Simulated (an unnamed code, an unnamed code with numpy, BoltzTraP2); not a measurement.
# Band extrema and thermoelectric coefficients of KCuBr2 (invented, alpha-NaFeO2 type), part 2 of 3

Wanted: the gap, valleys, effective masses and constant-relaxation-time transport of KCuBr2 (invented, alpha-NaFeO2 type).

unnamed code; DFT PBEsol, scalar-relativistic, plane waves, PAW.

So far, gap on the ground-state mesh (eV): step 2 (a first look on a coarse mesh) 1.08; step 3 (relaxing cell and atoms) 1.21. The relaxed cell has a = 4.067, c = 20.856 Å (conventional setting).

## (5) Tight relaxation

The runs that follow take small differences, which need a base closer to rest than an ordinary relaxation gives.

input.yaml

```yaml
crystal:
  lattice:
    - [2.0333069674, 1.1739304903, 6.9519844629]
    - [-2.0333069674, 1.1739304903, 6.9519844629]
    - [0.0, -2.3478604846, 6.9519845466]
  atoms:
    - { symbol: K, position: [1.0, 0.0, 0.0] }
    - { symbol: Cu, position: [0.5, 0.5, 0.5] }
    - { symbol: Br, position: [0.2306034846, 0.2306034846, 0.2306034846] }
    - { symbol: Br, position: [0.7693965154, 0.7693965154, 0.7693965154] }
kpoints:
  mp_grid: { grid: [9, 9, 9] }
hamiltonian:
  xc: pbesol
scf:
  occupations: { method: fixed }
output:
  forces: true
  stress: true
  eigenvalues: true
relax:
  adjacent_minimum: "off"
  f_tol: 0.001
  max_steps: 60
  cell: { stress_tol: 0.01 }
```

Launch:

```
$ dft run input.yaml --threads 2 --pin off --max-ram 5120MiB --backend cpu --events-out ev --progress --plain --runs-dir out
```

Numbers of over 12 decimals in the logs are rounded to 6 here.

What it wrote:

```text
[...]
Crystal: 4 atoms, lattice volume = 99.565 Å³
Basis set: ecut = 420 eV, 1955 PW (Γ), FFT grids on a1−a3, a2−a3, a3, exchange–correlation on 60×60×100 points (8 copies of the dense FFT grid, shifted against one another)
Bands: 26, of which v1, the nominal top of the filled ones, is band 21 counted from 1 (20 counted from 0)
Symmetry: 12 space group operations
[...]
--- Relaxed structure (2 steps of the walk, 2 accepted, 1 SCFs on fresh bases) ---
[...]
cell:  # Å, volume = 99.5719 Å³
    - [2.033095, 1.173808, 6.953937]
    - [-2.033095, 1.173808, 6.953937]
    - [0, -2.347616, 6.953937]
  atoms:
    - { symbol: K, position: [1.0, 0.0, 0.0] }
    - { symbol: Cu, position: [0.500000, 0.500000, 0.500000] }
    - { symbol: Br, position: [0.230582, 0.230582, 0.230582] }
    - { symbol: Br, position: [0.769418, 0.769418, 0.769418] }
[key lines of the parts left out:]
SCF converged after 7 iterations
Free energy (F): -13581.038891 eV
Fermi energy:    6.276430 eV
P = ⅓ Tr σ = 0.0013 GPa (0.013 kbar)
```

The job ended after 9.5 s (2 threads of Intel Xeon 6975P-C (Granite Rapids), shared host; peak memory 0.57 GiB; 18 s of CPU time).

Little changed from the start: no atom moved by 0.005 Å and no cell edge by 0.1 %.

This step gave:

```
pressure                            : 0.001264 GPa
gap on the ground-state mesh        : 1.208 eV
direct gap on the ground-state mesh : 1.279 eV
```

## (6) Band mesh and path

Transport needs the bands over the whole zone. They are solved at fixed density on 18×18×18 points, with empty bands.

input.yaml

```yaml
crystal:
  lattice:
    - [2.0330952393, 1.1738082491, 6.9539372719]
    - [-2.0330952393, 1.1738082491, 6.9539372719]
    - [0.0, -2.3476160021, 6.9539373556]
  atoms:
    - { symbol: K, position: [1.0, 0.0, 0.0] }
    - { symbol: Cu, position: [0.5, 0.5, 0.5] }
    - { symbol: Br, position: [0.230581857, 0.230581857, 0.230581857] }
    - { symbol: Br, position: [0.769418143, 0.769418143, 0.769418143] }
kpoints:
  mp_grid: { grid: [9, 9, 9] }
  band_path:
    path:
      - [[0.0, 0.0, 0.0], [0.5, 0.5, 0.5], [0.81433824, 0.18566176, 0.5]]
      - [[0.5, -0.18566176, 0.18566176], [0.5, 0.0, 0.0], [0.0, 0.0, 0.0], [0.34283088, -0.34283088, 0.0]]
      - [[0.65716912, 0.0, 0.34283088], [0.5, 0.0, 0.5], [0.0, 0.0, 0.0]]
    npoints: 8
hamiltonian:
  xc: pbesol
scf:
  occupations: { method: gaussian, width: 0.01 }
  n_extra_bands: 10
output:
  eigenvalues: true
  boltztrap: { nscf_kmesh: [18, 18, 18] }
checkpoint:
  read: start.run
  write: ck
  compress: false
  write_wavefunctions: false
  write_every: 100000
```

What it wrote:

```text
Warning: checkpoint.read: basis.xc_grid differs: saved 2, current 1 (points along each axis for each point of the dense box; where the key is left out runs that use forces, runs that use the stress, dielectric runs by a finite field, finite-displacement phonons, runs of phonons.displacement_patterns under a GGA or a meta-GGA, phonons by method: dfpt, dielectric runs by the response, runs on support functions, runs on [...]
[...]
Crystal: 4 atoms, lattice volume = 99.572 Å³
Basis set: ecut = 420 eV, 1955 PW (Γ), FFT grids on a1−a3, a2−a3, a3
Bands: 31, of which v1, the nominal top of the filled ones, is band 21 counted from 1 (20 counted from 0)
Symmetry: 12 space group operations
[...]
k-points: 85 of 729
[...]
SCF iter   3: F=-13581.038942 eV  HF=-13581.038942 eV  |F-HF|=3.27e-11  |Δ(HF+E_count)|=  5.11e-10  Δρ=3.51e-7  dr2=8.55e-11  ethr=3.15e-12  ⟨swp⟩=1.0  Hψ=6865  notcnv=0
SCF 1 converged in 3 iterations: F = -13581.038942 eV  dr2 = 8.55e-11
[...]
NSCF: frozen V_eff on 59 k-points
[...]
SCF converged after 3 iterations
Free energy (F): -13581.038942 eV
[...]
Internal energy: -13581.038942 eV  (E = F + TS)
E sigma→0 (E₀):  -13581.038942 eV
Fermi energy:    6.880398 eV
[...]
--- Band table (eV; the first three rows and the last of 85) ---
  k-point 0: bands = [... 17 lower, 5.2675, 5.4085, 6.2050, 6.2050, 7.4842, 9.7733, 10.7071, 12.2698, ... 6 higher]
  k-point 1: bands = [... 17 lower, 5.3287, 5.4604, 6.0913, 6.1806, 7.9861, 10.1123, 10.7616, 11.7806, ... 6 higher]
  k-point 2: bands = [... 17 lower, 5.4109, 5.5011, 5.9186, 6.1540, 8.9178, 10.3364, 10.5808, 11.9530, ... 6 higher]
  k-point 84: bands = [... 17 lower, 5.3263, 5.4741, 6.0863, 6.2250, 8.9463, 9.8812, 10.0961, 11.9423, ... 6 higher]
```

Elapsed: 16 s, on 2 threads; peak memory 1 GiB.

Electronic bands along the path, in eV, zero at the Fermi level of the run; v1 is the highest filled band, c1 the lowest empty one:

```csv
point,v4,v3,v2,v1,c1,c2,c3,c4
Γ,-1.61,-1.47,-0.68,-0.68,0.60,2.89,3.83,5.39
halfway,-1.61,-1.47,-0.64,-0.64,1.16,2.80,3.52,5.20
T,-1.61,-1.47,-0.60,-0.60,1.87,2.68,3.05,4.95
halfway,-1.46,-1.40,-1.00,-0.78,2.66,3.18,4.18,4.40
H2,-1.42,-1.41,-0.90,-0.85,2.92,4.11,4.12,5.58
jump to H0,-1.42,-1.41,-0.90,-0.85,2.92,4.11,4.12,5.58
halfway,-1.45,-1.43,-0.87,-0.87,2.80,3.77,4.54,5.14
L,-1.49,-1.48,-0.85,-0.67,2.51,3.07,4.45,5.14
halfway,-1.46,-1.38,-0.98,-0.73,2.23,3.41,3.66,5.28
Γ,-1.61,-1.47,-0.68,-0.68,0.60,2.89,3.83,5.39
halfway,-1.42,-1.42,-0.90,-0.89,2.57,3.53,3.84,5.01
S0,-1.42,-1.41,-0.91,-0.86,2.92,4.12,4.21,5.47
jump to S2,-1.42,-1.41,-0.91,-0.86,2.92,4.12,4.21,5.47
halfway,-1.46,-1.45,-0.86,-0.79,2.45,3.36,3.73,5.62
F,-1.49,-1.48,-0.85,-0.72,2.00,2.98,3.30,6.29
halfway,-1.46,-1.39,-0.90,-0.70,2.32,3.00,3.77,5.21
Γ,-1.61,-1.47,-0.68,-0.68,0.60,2.89,3.83,5.39
```

On this path the gap is indirect, 1.21 eV, with the valence top at T and the conduction bottom at Γ. The least direct gap is 1.28 eV.

## (7) Curvature at the band edges

Central differences along 13 directions give the curvature at each extremum. Two step lengths are used, which the caption names.

input.yaml, the sections that differ from step 6:

```yaml
kpoints:
  mp_grid: { grid: [9, 9, 9] }
output:
  eigenvalues: true
  eigenstates:
    kpoints:
      - [0.0, 0.0, 0.0]
      - [0.002588617, -0.002588617, 0.0]
      - [0.001494539, 0.001494539, -0.002989078]
      - [0.008854028, 0.008854028, 0.008854028]
      - [0.002887228, -0.00077363, -0.002113597]
      - [0.00077363, -0.002887228, 0.002113597]
      - [0.008091172, 0.004430314, 0.006260743]
      - [-0.004430314, -0.008091172, -0.006260743]
      [... 151 more points cut here ...]
# crystal, hamiltonian, scf, checkpoint: as in step 6
```

What it wrote:

```text
[...]
Crystal: 4 atoms, lattice volume = 99.572 Å³
Basis set: ecut = 420 eV, 1955 PW (Γ), FFT grids on a1−a3, a2−a3, a3
Bands: 31, of which v1, the nominal top of the filled ones, is band 21 counted from 1 (20 counted from 0)
Symmetry: 12 space group operations
[...]
k-points: 85 of 729
[...]
SCF iter   3: F=-13581.038942 eV  HF=-13581.038942 eV  |F-HF|=3.27e-11  |Δ(HF+E_count)|=  5.11e-10  Δρ=3.51e-7  dr2=8.55e-11  ethr=3.15e-12  ⟨swp⟩=1.0  Hψ=6865  notcnv=0
SCF 1 converged in 3 iterations: F = -13581.038942 eV  dr2 = 8.55e-11
[...]
SCF converged after 3 iterations
Free energy (F): -13581.038942 eV
[...]
Internal energy: -13581.038942 eV  (E = F + TS)
E sigma→0 (E₀):  -13581.038942 eV
Fermi energy:    6.880398 eV
[...]
--- Band table (eV; the first three rows and the last of 85) ---
  k-point 0: bands = [... 17 lower, 5.2675, 5.4085, 6.2050, 6.2050, 7.4842, 9.7733, 10.7071, 12.2698, ... 6 higher]
  k-point 1: bands = [... 17 lower, 5.3287, 5.4604, 6.0913, 6.1806, 7.9861, 10.1123, 10.7616, 11.7806, ... 6 higher]
  k-point 2: bands = [... 17 lower, 5.4109, 5.5011, 5.9186, 6.1540, 8.9178, 10.3364, 10.5808, 11.9530, ... 6 higher]
  k-point 84: bands = [... 17 lower, 5.3263, 5.4741, 6.0863, 6.2250, 8.9463, 9.8812, 10.0961, 11.9423, ... 6 higher]
```

Elapsed: 6.4 s, on 2 threads; peak memory 0.56 GiB; 13 s of CPU time.

This step gave:

```
gap                             : 1.206 eV
least direct gap at the extrema : 1.279 eV
```

Principal masses from central differences at 0.008 and 0.03 1/Å; none where several bands meet, where no mass tensor could be fitted or where the gap at the point is too small for a parabola. Band extrema:

```csv
band,point,k1,k2,k3,valleys in the zone,degeneracy,E - E_VBM (eV),direct gap there (eV),m1 (m_e),m2 (m_e),m3 (m_e),DOS mass of one valley (m_e),conductivity mass (m_e),non-parabolicity (1/eV)
conduction,Γ,0,0,0,1,1,1.206,1.279,0.27,0.27,0.296,0.279,0.278,-
valence,T,-0.5,-0.5,-0.5,1,2,0,2.474,-,-,-,-,-,-
valence,L,0,0,-0.5,3,1,-0.0698,3.177,0.909,4.15,15,3.84,2.13,-
```

Cartesian directions of the cell. Directional masses, by row:

```csv
band,point,branch from the edge,offset from the edge (eV),m along 100 (m_e),m along 010 (m_e),m along 001 (m_e),m along 110 (m_e),m along 101 (m_e),m along 011 (m_e),m along 111 (m_e)
conduction,Γ,1,0,0.271,0.269,0.296,0.271,0.282,0.283,0.278
valence,T,1,0,2.57,2.57,4.39,2.57,3.58,2.23,4.28
valence,T,2,0,0.602,0.602,4.39,0.602,1.03,1.25,0.782
valence,L,1,0,0.91,6.44,6.58,1.59,1.6,4.15,1.9
```

Band alignment, in eV, zero at the valence-band maximum:

```csv
,energy (eV)
conduction Γ,1.21
valence T,0.00
valence T,0.00
valence L,-0.07
```

The refined gap is 1.206 eV, within a few meV of the value on the ground-state mesh.

## (8) Transport from the interpolated bands

The bands are interpolated by star functions and summed on a fine mesh. With rigid bands and one relaxation time τ, the Seebeck coefficient is free of τ and the conductivities scale with it.

This step: DFT PBEsol, scalar-relativistic, plane waves, PAW (unnamed code with numpy post-processing).

Numbers from this step:

| Property | Result |
| --- | --- |
| hole density-of-states mass at 300 K | 5.62 m_e, all valleys |
| electron density-of-states mass at 300 K | 0.281 m_e, all valleys; rough where light |
| gap used | 1.206 eV |

Rigid bands, constant relaxation time; rows that the mesh does not resolve are left out; y agrees with x. Transport, by row, the first 40 of 47 rows:

```csv
T (K),"doping (cm^-3, + holes)",mu - E_VBM (eV),S x (uV/K),S z (uV/K),sigma/tau x (1/(Ω m s)),sigma/tau z (1/(Ω m s)),kappa_e/tau x (W/(m K s)),kappa_e/tau z (W/(m K s)),S² sigma/tau x (W/(m K² s)),S² sigma/tau z (W/(m K² s)),"R_H, B along z (cm³/C)",Lorenz number (1e-8 V²/K²),conductivity mass (m_e),minority/majority carriers,mean S with tau ~ 1/DOS (uV/K)
300,-1.00e21,2.178,-10.2,-7.8,5.92e19,4.74e19,4.32e14,3.44e14,6.20e9,2.92e9,-0.00624,2.43,0.51,8.60e-38,1.7
300,-3.00e20,1.715,-20.7,-19.8,2.38e19,2.08e19,1.73e14,1.50e14,1.02e10,8.10e9,-0.0208,2.42,0.371,1.80e-29,-7.8
300,-1.00e20,1.467,-40.5,-39.7,9.10e18,8.12e18,6.45e13,5.75e13,1.49e10,1.28e10,-0.0625,2.36,0.321,7.60e-25,-21.8
300,-3.00e19,1.323,-84.1,-83.5,2.93e18,2.64e18,1.93e13,1.74e13,2.07e10,1.84e10,-0.208,2.2,0.298,6.50e-22,-55.3
300,-1.00e19,1.254,-149.3,-148.7,1.00e18,9.10e17,6.07e12,5.49e12,2.23e10,2.01e10,-0.624,2.02,0.29,2.90e-20,-111.7
300,-3.00e18,1.207,-239.9,-239.4,3.04e17,2.76e17,1.74e12,1.57e12,1.75e10,1.58e10,-2.08,1.91,0.287,5.90e-19,-196.4
300,-1.00e18,1.174,-330.4,-330,1.02e17,9.24e16,5.70e11,5.15e11,1.11e10,1.01e10,-6.24,1.87,0.286,6.40e-18,-284.6
300,-1.00e17,1.112,-526.9,-526.5,1.02e16,9.26e15,5.65e10,5.11e10,2.82e9,2.57e9,-62.4,1.85,0.286,6.90e-16,-479.9
300,1.00e17,0.2098,939.7,885.9,1.32e15,2.69e14,7.88e9,1.06e9,1.16e9,2.11e8,79.1,1.93,2.91,7.00e-16,832.3
300,1.00e18,0.1502,741.3,687.6,1.32e16,2.69e15,7.88e10,1.06e10,7.24e9,1.27e9,7.91,1.93,2.91,7.00e-18,633.9
300,3.00e18,0.1218,646.7,593,3.95e16,8.06e15,2.36e11,3.19e10,1.65e10,2.83e9,2.64,1.93,2.91,7.70e-19,539.3
300,1.00e19,0.0906,543.3,489.5,1.32e17,2.68e16,7.86e11,1.06e11,3.88e10,6.42e9,0.791,1.93,2.92,6.90e-20,435.9
300,3.00e19,0.0618,449.7,395.7,3.93e17,7.95e16,2.35e12,3.16e11,7.95e10,1.24e10,0.263,1.93,2.93,7.60e-21,342
300,1.00e20,0.0294,349.5,294.9,1.29e18,2.56e17,7.68e12,1.03e12,1.58e11,2.22e10,0.0785,1.92,2.97,6.50e-22,241.1
300,3.00e20,-0.0021,263.7,207.9,3.75e18,6.99e17,2.19e13,2.89e12,2.61e11,3.02e10,0.0258,1.9,3.09,6.40e-23,154
300,1.00e21,-0.0417,182.3,125,1.14e19,1.79e18,6.17e13,7.87e12,3.79e11,2.80e10,0.00729,1.78,3.44,4.20e-24,73.8
600,-1.00e21,2.173,-20.5,-15.1,5.88e19,4.68e19,8.50e14,6.58e14,2.46e10,1.06e10,-0.00626,2.39,0.514,9.10e-19,3.5
600,-3.00e20,1.709,-41.2,-39.5,2.36e19,2.05e19,3.33e14,2.88e14,4.00e10,3.20e10,-0.0209,2.35,0.374,2.40e-14,-16.2
600,-1.00e20,1.458,-78.7,-77.4,8.96e18,7.97e18,1.19e14,1.05e14,5.55e10,4.77e10,-0.0626,2.21,0.327,9.20e-12,-45.8
600,-3.00e19,1.304,-147.4,-146.2,2.86e18,2.57e18,3.45e13,3.08e13,6.20e10,5.49e10,-0.209,2.01,0.306,6.00e-10,-105.9
600,-1.00e19,1.217,-228.8,-227.7,9.71e17,8.78e17,1.11e13,9.94e12,5.08e10,4.55e10,-0.625,1.9,0.3,9.70e-9,-182.7
600,-3.00e18,1.144,-327.4,-326.3,2.94e17,2.66e17,3.27e12,2.93e12,3.15e10,2.83e10,-2.08,1.85,0.297,1.30e-7,-279
600,-1.00e18,1.084,-420.5,-419.5,9.81e16,8.88e16,1.09e12,9.72e11,1.73e10,1.56e10,-6.25,1.84,0.297,1.30e-6,-371.4
600,-1.00e17,0.9634,-618.2,-617.2,9.82e15,8.89e15,1.09e11,9.70e10,3.75e9,3.39e9,-62.5,1.84,0.296,1.30e-4,-568.7
600,1.00e17,0.5013,1032,984.7,8.31e14,1.17e14,9.27e9,5.06e9,8.86e8,1.13e8,78.7,2.21,4.75,1.30e-4,445.1
600,1.00e18,0.3823,837.6,810.2,8.30e15,1.15e15,4.74e10,1.09e10,5.82e9,7.57e8,8.01,0.992,4.76,1.30e-6,750
600,3.00e18,0.3255,743,715.8,2.49e16,3.46e15,1.41e11,3.15e10,1.37e10,1.77e9,2.67,0.981,4.76,1.50e-7,660.5
600,1.00e19,0.2632,639.3,612.2,8.29e16,1.15e16,4.69e11,1.05e11,3.39e10,4.32e9,0.801,0.98,4.77,1.30e-8,557.4
600,3.00e19,0.2062,544.7,517.7,2.48e17,3.44e16,1.40e12,3.14e11,7.37e10,9.23e9,0.267,0.979,4.77,1.50e-9,463.1
600,1.00e20,0.1435,441.3,414.9,8.24e17,1.14e17,4.64e12,1.04e12,1.60e11,1.95e10,0.0798,0.977,4.8,1.30e-10,360.2
600,3.00e20,0.0855,347.6,322.6,2.44e18,3.30e17,1.36e13,3.09e12,2.94e11,3.43e10,0.0264,0.971,4.88,1.40e-11,267.9
600,1.00e21,0.0189,246.4,226.9,7.75e18,9.92e17,4.23e13,9.91e12,4.70e11,5.11e10,0.00773,0.956,5.13,1.20e-12,172.3
900,-3.00e20,1.699,-61.3,-58.5,2.32e19,2.02e19,4.74e14,4.04e14,8.73e10,6.90e10,-0.0209,2.25,0.381,3.70e-9,-25.7
900,-1.00e20,1.442,-112.1,-110.1,8.75e18,7.76e18,1.64e14,1.44e14,1.10e11,9.42e10,-0.0628,2.08,0.335,3.10e-7,-69.9
900,-3.00e19,1.272,-193,-191.2,2.77e18,2.48e18,4.81e13,4.24e13,1.03e11,9.07e10,-0.209,1.92,0.316,9.20e-6,-144.9
900,-1.00e19,1.162,-279.8,-278.1,9.39e17,8.44e17,1.58e13,1.39e13,7.35e10,6.53e10,-0.627,1.86,0.311,1.10e-4,-229.1
900,-3.00e18,1.06,-380.4,-378.8,2.84e17,2.55e17,4.76e12,4.16e12,4.11e10,3.66e10,-2.09,1.85,0.308,0.0014,-328.7
900,-1.00e18,0.9735,-472,-471.5,9.60e16,8.63e16,1.78e12,1.42e12,2.14e10,1.92e10,-6.18,1.99,0.308,0.013,-421.2
900,-1.00e17,0.8365,-580.1,-615.7,1.71e16,1.50e16,1.40e12,3.98e11,5.74e9,5.69e9,-33.8,7.24,-,0.43,-571.6
900,1.00e17,0.771,-483.4,-659.4,8.18e15,6.58e15,2.48e12,4.61e11,1.91e9,2.86e9,-62.8,26.3,-,0.43,-643.2
```

Mean of the diagonal. The Seebeck coefficient by p-type doping:

```csv
p-type doping (cm^-3),300 K (μV/K),600 K (μV/K),900 K (μV/K)
1.0e17,922,1016,-542
1.0e18,723,828,333
3.0e18,629,734,670
1.0e19,525,630,662
3.0e19,432,536,577
1.0e20,331,432,475
3.0e20,245,339,380
1.0e21,163,240,278
```

The density of states has structure finer than the step of the table below, so its rows give means over 0.1 eV, whole bins alone (the curve runs from -1.5 to 2.7 eV). Peaks (eV: height): -0.98: 29.8, -0.86: 49.4, -0.26: 31.6.

Density of states against energy, zero at the valence-band maximum; means over each step:

```csv
energy (eV),density of states (states/eV/cell)
-1.2,0
-1.1,0.150
-1.0,17.3
-0.9,20.9
-0.8,21.6
-0.7,0.151
-0.6,0
-0.5,0.0701
-0.4,3.56
-0.3,16.6
-0.2,11.0
-0.1,8.17
0.0,0.526
0.1,0
0.2,0
0.3,0
0.4,0
0.5,0
0.6,0
0.7,0
0.8,0
0.9,0
1.0,0
1.1,0
1.2,0.00665
1.3,0.0319
1.4,0.0495
1.5,0.0652
1.6,0.0825
1.7,0.0977
1.8,0.117
1.9,0.138
2.0,0.160
2.1,0.187
2.2,0.217
2.3,0.255
2.4,0.304
2.5,0.379
2.6,0.502
```

The hot, lightly doped rows show conduction by both carriers. Its onset is set by the gap, which a semilocal level does not get right.

Settings: bands on 18×18×18 points, 3247 star functions (5 a point), sums on 120×120×120; no shift of the gap.

The thermal density-of-states mass of electrons, 0.28 mₑ, agrees with 0.28 mₑ from the curvature and the valley count.

[end of part 2 of 3]

[Launcher and loader lines and one remark on files are left out of these logs.]

[Logs are printed without paths, hosts, clocks, repeated set-up lines and the standing remarks that a program may print on its own settings, such as how far it seeks lower states.]

[Hosts, paths, dates, database ids (printed as entryN), source tags and the programs' standing remarks are cut or masked in the printed files.]
